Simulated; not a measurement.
**PtS2 monolayer (1T): modes against uniaxial strain along a, the zigzag direction, with the width clamped**

Wanted: the shifts of the zone-centre modes of PtS2 monolayer (1T) with strain.

Method: DFT PBEsol, scalar-relativistic, plane waves, PAW; PAW set soft_1.

Report form: the programs' logs are mostly left out.

### Step 1. The starting structure

The cell holds 3 atoms: 1 Pt and 2 S. Its edges and angles: a = 3.520 Å, b = 3.520 Å, c = 29.504 Å, α = 90.0°, β = 90.0°, γ = 120.0°. Vacuum lies along c. The height across the vacuum is the one that the program set for its solve, not the one typed.

### Step 2. A rough relaxation first

The start is far from rest, so a relaxation with loose tolerances brings it close first. The program lengthens the typed cell of 20.0 Å along the normal to 29.5 Å, as its cut-off of the electrostatics needs, and moves no atom.

input.yaml reads:

```yaml
crystal:
  lattice:
    - [3.52, 0.0, 0.0]
    - [-1.76, 3.04841, 0.0]
    - [0.0, 0.0, 20.0]
  atoms:
    - { symbol: Pt, position: [0.0, 0.0, 0.5] }
    - { symbol: S, position: [0.333333, 0.666667, 0.5713] }
    - { symbol: S, position: [0.666667, 0.333333, 0.4287] }
  periodic: [true, true, false]
kpoints:
  mp_grid: { grid: [6, 6, 1] }
hamiltonian:
  xc: pbesol
  pseudopotentials: { kind: paw, paw: { folder: soft_1 }, xc_functional: pbe }
scf:
  occupations: { method: gaussian, width: 0.1 }
output:
  forces: true
  stress: true
  eigenvalues: true
relax:
  adjacent_minimum: "off"
  f_tol: 0.05
  max_steps: 80
  cell: { stress_2d_tol: 0.02 }
```

Started as:

```sh
> dft run input.yaml --threads 4 --pin off --max-ram 16384MiB --backend cpu --events-out ev --progress --plain --runs-dir out
```

Wall time 4.8 s (4 threads of Arm Neoverse V2, shared host); peak memory 0.53 GiB.

The steps of the relaxation:

```
step  energy less that of the first step (eV)  largest force component (eV/Å)  volume (Å³)
   1                                   0.0000                          2.2322       316.59
   2                                  -0.4765                          0.0099       315.10
   3                                  -0.4801                          0.0141       318.84
   4                                  -0.4802                          0.0030       319.59
  5*                                  -0.4803                          0.0029       319.59
```

Relaxation steps marked * repeat the geometry before them on a plane-wave basis chosen anew for their cell, so energy and pressure can jump there.

Forces are held to the 12 operations that the run works with; a distortion that breaks them can't arise in this run.

```
cell as run  before  after  change
      a (Å)   3.520  3.537  +0.5 %
      b (Å)   3.520  3.537  +0.5 %
```

The atoms that moved most (Å, along periodic axes as changes of fractional coordinates times the final cell, across vacuum about the mean position):

```csv
atom,dx,dy,dz,length
S2,0.000,0.000,-0.211,0.211
S3,0.000,0.000,0.211,0.211
```

The relaxed structure:

```
Pt S
1.0
     3.53664    0.00000    0.00000
    -1.76832    3.06282    0.00000
     0.00000    0.00000   29.50400
Pt S
1 2
Cartesian
  0.0000 0.0000 10.0000
  0.0000 2.0419 11.2154
  1.7683 1.0209 8.7846
```

A gap read on the k-mesh alone can miss the band edges.

Numbers from this step:

| Quantity | Value |
| --- | --- |
| gap on the k-mesh | 2.063 eV |
| area per atom | 3.611 Å² |

The relaxation ends with a largest force component of 0.0029 eV/Å.

### Step 3. Bringing the structure to rest

The cell and atoms are relaxed, since residual forces and stress would shift the frequencies.

input.yaml reads:

```yaml
crystal:
  lattice:
    - [3.53664299, 0.0, 0.0]
    - [-1.768321495, 3.0628226735, 0.0]
    - [0.0, 0.0, 29.504]
  atoms:
    - { symbol: Pt, position: [0.0, 0.0, 0.3389370933] }
    - { symbol: S, position: [0.3333333333, 0.6666666667, 0.3801328872] }
    - { symbol: S, position: [0.6666666667, 0.3333333333, 0.2977412993] }
  periodic: [true, true, false]
kpoints:
  mp_grid: { grid: [9, 9, 1] }
hamiltonian:
  xc: pbesol
  pseudopotentials: { kind: paw, paw: { folder: soft_1 }, xc_functional: pbe }
scf:
  occupations: { method: gaussian, width: 0.02 }
output:
  forces: true
  stress: true
  eigenvalues: true
  write_density: true
  write_potential: true
  elf: true
  volumetric_format: npy
relax:
  adjacent_minimum: "off"
  f_tol: 0.005
  max_steps: 80
  cell: { stress_2d_tol: 0.02 }
```

It took 5 s on 4 threads; peak memory 0.59 GiB.

Little changed from the start: no atom moved by 0.005 Å and no cell edge by 0.1 %.

Numbers from this step:

```yaml
gap_on_the_k_mesh: 1.822 eV
area_per_atom: 3.609 Å²
```

Valence density in the ac plane at fractional y = 0.000, with atoms of Pt within 0.2 Å of it. It is the smooth field of the valence electrons, not physical close to the nuclei.

Ten steps, logarithmic in the rise over the least value, from '0' (0.00 × 1e0 e/Å³) to '9' (7.78 × 1e0 e/Å³), each cell a mean:
```
00000000000000
00000000000000
00000000000000
00000000000000
00000000000000
00000000000000
00000000000000
00000000000000
00000000000000
00000000000000
00000000000000
00000000000000
00000000000000
00000000000000
22222333322222
99864333335789
87643333334567
00011122211100
00000000000000
00000000000000
00000000000000
00000000000000
00000000000000
00000000000000
```
Columns run along a (3.5 Å), rows up along c (29.5 Å). Atoms in or near the plane, at fractional coordinates: Pt at (0.00, 0.34).

Electrostatic potential energy in the ac plane at fractional y = 0.000, with atoms of Pt within 0.2 Å of it. With pseudopotentials it is smooth inside the atoms' cores, unlike the true potential.

Ten even steps from '_' (-18 eV) to '@' (0 eV), each cell a mean:
```
@@@@@@@@@@@@@@@@@@@@@@@@@@@@
@@@@@@@@@@@@@@@@@@@@@@@@@@@@
@@@@@@@@@@@@@@@@@@@@@@@@@@@@
@@@@@@@@@@@@@@@@@@@@@@@@@@@@
@@@@@@@@@@@@@@@@@@@@@@@@@@@@
@@@@@@@@@@@@@@@@@@@@@@@@@@@@
@@@@@@@@@@@@@@@@@@@@@@@@@@@@
@@@@@@@@@@@@@@@@@@@@@@@@@@@@
@@@@@@@@@@@@@@@@@@@@@@@@@@@@
@@@@@@@@@@@@@@@@@@@@@@@@@@@@
@@@@@@@@@@@@@@@@@@@@@@@@@@@@
@@@@@@@@@@@@@@@@@@@@@@@@@@@@
@@@@@@@@@@@@@@@@@@@@@@@@@@@@
@@@@@@@@@@@@@@@@@@@@@@@@@@@@
####%%%%####******##%%%%####
______..--**####**++::______
::::--==++****++****++--::::
@@@@@@@@@@%%%%%%%%%%@@@@@@@@
@@@@@@@@@@@@@@@@@@@@@@@@@@@@
@@@@@@@@@@@@@@@@@@@@@@@@@@@@
@@@@@@@@@@@@@@@@@@@@@@@@@@@@
@@@@@@@@@@@@@@@@@@@@@@@@@@@@
@@@@@@@@@@@@@@@@@@@@@@@@@@@@
@@@@@@@@@@@@@@@@@@@@@@@@@@@@
```
Columns run along a (3.5 Å; values clipped at the 3rd and 97th percentile), rows up along c (29.5 Å). Atoms in or near the plane, at fractional coordinates: Pt at (0.00, 0.34).

ELF in the ac plane at fractional y = 0.000, with atoms of Pt within 0.2 Å of it. It is the smooth field of the valence electrons, not physical close to the nuclei.

Ten even steps from '_' (0.00) to '@' (0.68), each cell a mean:
```
____________________________
____________________________
____________________________
____________________________
____________________________
____________________________
____________________________
____________________________
____________________________
____________________________
____________________________
____________________________
____________________________
________..--==++==--..______
::::::--**%%@@@@@@%%++--::::
%%%%##++==============**##%%
****++==++########**++==++**
____..::==##%%@@%%**--....__
__________........__________
____________________________
____________________________
____________________________
____________________________
____________________________
```
Columns run along a (3.5 Å), rows up along c (29.5 Å). Atoms in or near the plane, at fractional coordinates: Pt at (0.00, 0.34).

### Step 4. Tight relaxation

Phonons need small forces and stress, so the relaxation is finished with tight tolerances on 9×9×1 k points.

input.yaml, the sections that differ from step 3:

```yaml
crystal:
  lattice:
    - [3.5357715393, 0.0, 0.0]
    - [-1.7678857697, 3.062067975, 0.0]
    - [0.0, 0.0, 29.504]
  atoms:
    - { symbol: Pt, position: [0.0, 0.0, 0.3389370933] }
    - { symbol: S, position: [0.3333333333, 0.6666666667, 0.3801902729] }
    - { symbol: S, position: [0.6666666667, 0.3333333333, 0.2976839136] }
  periodic: [true, true, false]
scf:
  occupations: { method: fixed }
output:
  forces: true
  stress: true
  eigenvalues: true
relax:
  adjacent_minimum: "off"
  f_tol: 0.001
  max_steps: 60
  cell: { stress_2d_tol: 0.002 }
# kpoints, hamiltonian: as in step 3
```

It took 5.8 s on 4 threads; peak memory 0.58 GiB.

Little changed from the start: no atom moved by 0.005 Å and no cell edge by 0.1 %.

The largest force component left is 0.0096 meV/Å, within the tolerances set.

### Step 5. Zone-centre response at rest

Phonons follow from the second derivative of the energy, found here by linear response.

The modes at rest are the reference of the series.

input.yaml, the sections that differ from step 4:

```yaml
crystal:
  lattice:
    - [3.5358486852, 0.0, 0.0]
    - [-1.7679243426, 3.0621347853, 0.0]
    - [0.0, 0.0, 29.504]
  atoms:
    - { symbol: Pt, position: [0.0, 0.0, 0.3389370933] }
    - { symbol: S, position: [0.3333333333, 0.6666666667, 0.3801783493] }
    - { symbol: S, position: [0.6666666667, 0.3333333333, 0.2976958373] }
  periodic: [true, true, false]
output:
  eigenvalues: true
phonons:
  method: dfpt
# kpoints, hamiltonian, scf: as in step 4
# relax: removed
```

Elapsed: 28 s, on 4 threads; peak memory 0.94 GiB; 1.7 min of CPU time.

This step gave:

| Quantity | Value |
| --- | --- |
| sum-rule residual before enforcement | 2.78e-4 eV/Å² |
| point group | -3m |
| highest optical mode at the zone centre (no LO-TO term) | 335.2 cm⁻¹ |
| lowest optical zone-centre mode | 300.0 cm⁻¹ |

Without the LO-TO term. Patterns of degenerate modes are one choice out of their space. Modes at Γ, with each element's share of the kinetic energy:

```
mode  frequency (cm⁻¹)  symmetry  Pt %  S %
   1               0.0  acoustic    75   25
   2               0.0  acoustic    75   25
   3               0.0  acoustic    75   25
   4             300.0        Eg     0  100
   5             300.0        Eg     0  100
   6             320.2        Eu    25   75
   7             320.2        Eu    25   75
   8             325.8       A2u    25   75
   9             335.2       A1g     0  100
```

Displacements in mode 4 (300.0 cm⁻¹), the largest set to 1:
```
Pt1  0.00  0.00  0.00
S2  -0.54  1.00  0.00
S3   0.54 -1.00  0.00
```

Displacements in mode 7 (320.2 cm⁻¹), the largest set to 1:
```
Pt1  0.00 -0.33  0.00
S2   0.00  1.00  0.00
S3   0.00  1.00  0.00
```

Before it was imposed, the acoustic sum rule was missed by 2.8e-4 eV/Å². Small misses are needed for a sound result but don't prove that mesh and cutoff are converged. The lowest optical mode is real, 300 cm⁻¹.

### Step 6. Relaxation of a member: uniaxial strain of +5 % along a, the zigzag direction, with the width clamped

The cell takes a uniaxial strain of +5 % along a, the zigzag direction, with the width clamped. The cell is held, and the atoms relax in it.

input.yaml, the sections that differ from step 5:

```yaml
crystal:
  lattice:
    - [3.7126411196, 0.0, 0.0]
    - [-1.8563205598, 3.0621347853, 0.0]
    - [0.0, 0.0, 29.504]
  atoms:
    - { symbol: Pt, position: [0.0, 0.0, 0.3389370933] }
    - { symbol: S, position: [0.3371003396, 0.6742006791, 0.3788202921] }
    - { symbol: S, position: [0.6628996604, 0.3257993209, 0.2990538945] }
  periodic: [true, true, false]
output:
  forces: true
  stress: true
  eigenvalues: true
relax:
  adjacent_minimum: "off"
  f_tol: 0.001
  max_steps: 60
# kpoints, hamiltonian, scf: as in step 5
# phonons: removed
```

Wall time 10 s (4 threads); peak memory 0.63 GiB.

Relaxation path:

```
step  energy less that of the first step (eV)  largest force component (eV/Å)
   1                                   0.0000                          0.1154
   2                                  -0.0012                          0.0425
   3                                  -0.0013                          0.0049
   4                                  -0.0013                          0.0007
```

Forces are held to the 4 operations that the run works with; a distortion that breaks them can't arise in this run.

The atoms that moved most (Å):

```
atom     dx      dy      dz  length
  S2  0.000   0.005  -0.010   0.011
  S3  0.000  -0.005   0.010   0.011
```

The relaxed structure:

```xyz
3
Lattice="3.7126 0.0000 0.0000 -1.8563 3.0621 0.0000 0.0000 0.0000 29.5040" Properties=species:S:1:pos:R:3
Pt    0.0000    0.0000   10.0000
S     0.0000    2.0694   11.1671
S     1.8563    0.9928    8.8329
```

Numbers from this step:

```
gap on the k-mesh : 1.526 eV
area per atom     : 3.79 Å²
```

The largest force component left is 0.70 meV/Å.

### Step 7. Zone-centre modes of the member: uniaxial strain of +5 % along a, the zigzag direction, with the width clamped

The zone-centre modes follow for uniaxial strain of +5 % along a, the zigzag direction, with the width clamped.

input.yaml, the sections that differ from step 6:

```yaml
crystal:
  lattice:
    - [3.7126411196, 0.0, 0.0]
    - [-1.8563205598, 3.0621347853, 0.0]
    - [0.0, 0.0, 29.504]
  atoms:
    - { symbol: Pt, position: [0.0, 0.0, 0.3389370933] }
    - { symbol: S, position: [0.3378962924, 0.6757925848, 0.3784960233] }
    - { symbol: S, position: [0.6621037076, 0.3242074152, 0.2993781633] }
  periodic: [true, true, false]
output:
  eigenvalues: true
phonons:
  method: dfpt
# kpoints, hamiltonian, scf: as in step 6
# relax: removed
```

It took 49 s on 4 threads; peak memory 1.1 GiB; 3 min of CPU time.

This step gave:

| Quantity | Value |
| --- | --- |
| sum-rule residual before enforcement | 5.08e-4 eV/Å² |
| point group | 2/m |
| highest optical mode at the zone centre (no LO-TO term) | 323.7 cm⁻¹ |
| lowest optical zone-centre mode | 284.9 cm⁻¹ |

Without the LO-TO term. Patterns of degenerate modes are one choice out of their space. The modes at Γ (shares of kinetic energy by element, %):

```
mode  frequency (cm⁻¹)  symmetry  Pt %  S %
   1               0.0  acoustic    75   25
   2               0.0  acoustic    75   25
   3               0.0  acoustic    75   25
   4             284.9        Bg     0  100
   5             289.1        Au    25   75
   6             300.6        Ag     0  100
   7             307.2        Bu    25   75
   8             323.3        Ag     0  100
   9             323.7        Bu    25   75
```

The lowest optical mode is real, 285 cm⁻¹, and the highest lies at 323.7 cm⁻¹.

For the highest optical mode at the zone centre (no LO-TO term), step 5 gave 335 cm⁻¹; this run, with strain 5 %, gives 324 cm⁻¹ (-3 %).

### Step 8. A member of the series: uniaxial strain of -3 % along a, the zigzag direction, with the width clamped

The cell takes a uniaxial strain of -3 % along a, the zigzag direction, with the width clamped. The cell is held, and the atoms relax in it.

input.yaml, the sections that differ from step 7:

```yaml
crystal:
  lattice:
    - [3.4297732245, 0.0, 0.0]
    - [-1.7148866123, 3.0621347853, 0.0]
    - [0.0, 0.0, 29.504]
  atoms:
    - { symbol: Pt, position: [0.0, 0.0, 0.3389370933] }
    - { symbol: S, position: [0.3310576471, 0.6621152943, 0.3808917454] }
    - { symbol: S, position: [0.6689423529, 0.3378847057, 0.2969824412] }
  periodic: [true, true, false]
output:
  forces: true
  stress: true
  eigenvalues: true
relax:
  adjacent_minimum: "off"
  f_tol: 0.001
  max_steps: 60
# kpoints, hamiltonian, scf: as in step 7
# phonons: removed
```

Elapsed: 11 s, on 4 threads; peak memory 0.61 GiB.

Relaxation path:

```csv
step,energy less that of the first step (eV),largest force component (eV/Å)
1,0.0000,0.1510
2,-0.0021,0.0306
3,-0.0022,0.0069
4,-0.0022,0.0001
5,-0.0022,0.0001
```

Forces are held to the 4 operations that the run works with; a distortion that breaks them can't arise in this run.

The atoms that moved most (Å):

| atom | dx | dy | dz | length |
| --- | --- | --- | --- | --- |
| S3 | 0.000 | 0.008 | -0.011 | 0.013 |
| S2 | 0.000 | -0.008 | 0.011 | 0.013 |

Final coordinates:

```xyz
3
Lattice="3.4298 0.0000 0.0000 -1.7149 3.0621 0.0000 0.0000 0.0000 29.5040" Properties=species:S:1:pos:R:3
Pt    0.0000    0.0000   10.0000
S     0.0000    2.0199   11.2486
S     1.7149    1.0422    8.7514
```

This step gave:

```yaml
gap_on_the_k_mesh: 1.770 eV
area_per_atom: 3.501 Å²
```

The largest force component left is 0.057 meV/Å.

(Part 1 of 2 ends here.)

[Logs are printed without paths, hosts, clocks, repeated set-up lines and the standing remarks that a program may print on its own settings, such as how far it seeks lower states.]

[Hosts, paths, dates, database ids (printed as entryN), source tags and the programs' standing remarks are cut or masked in the printed files.]
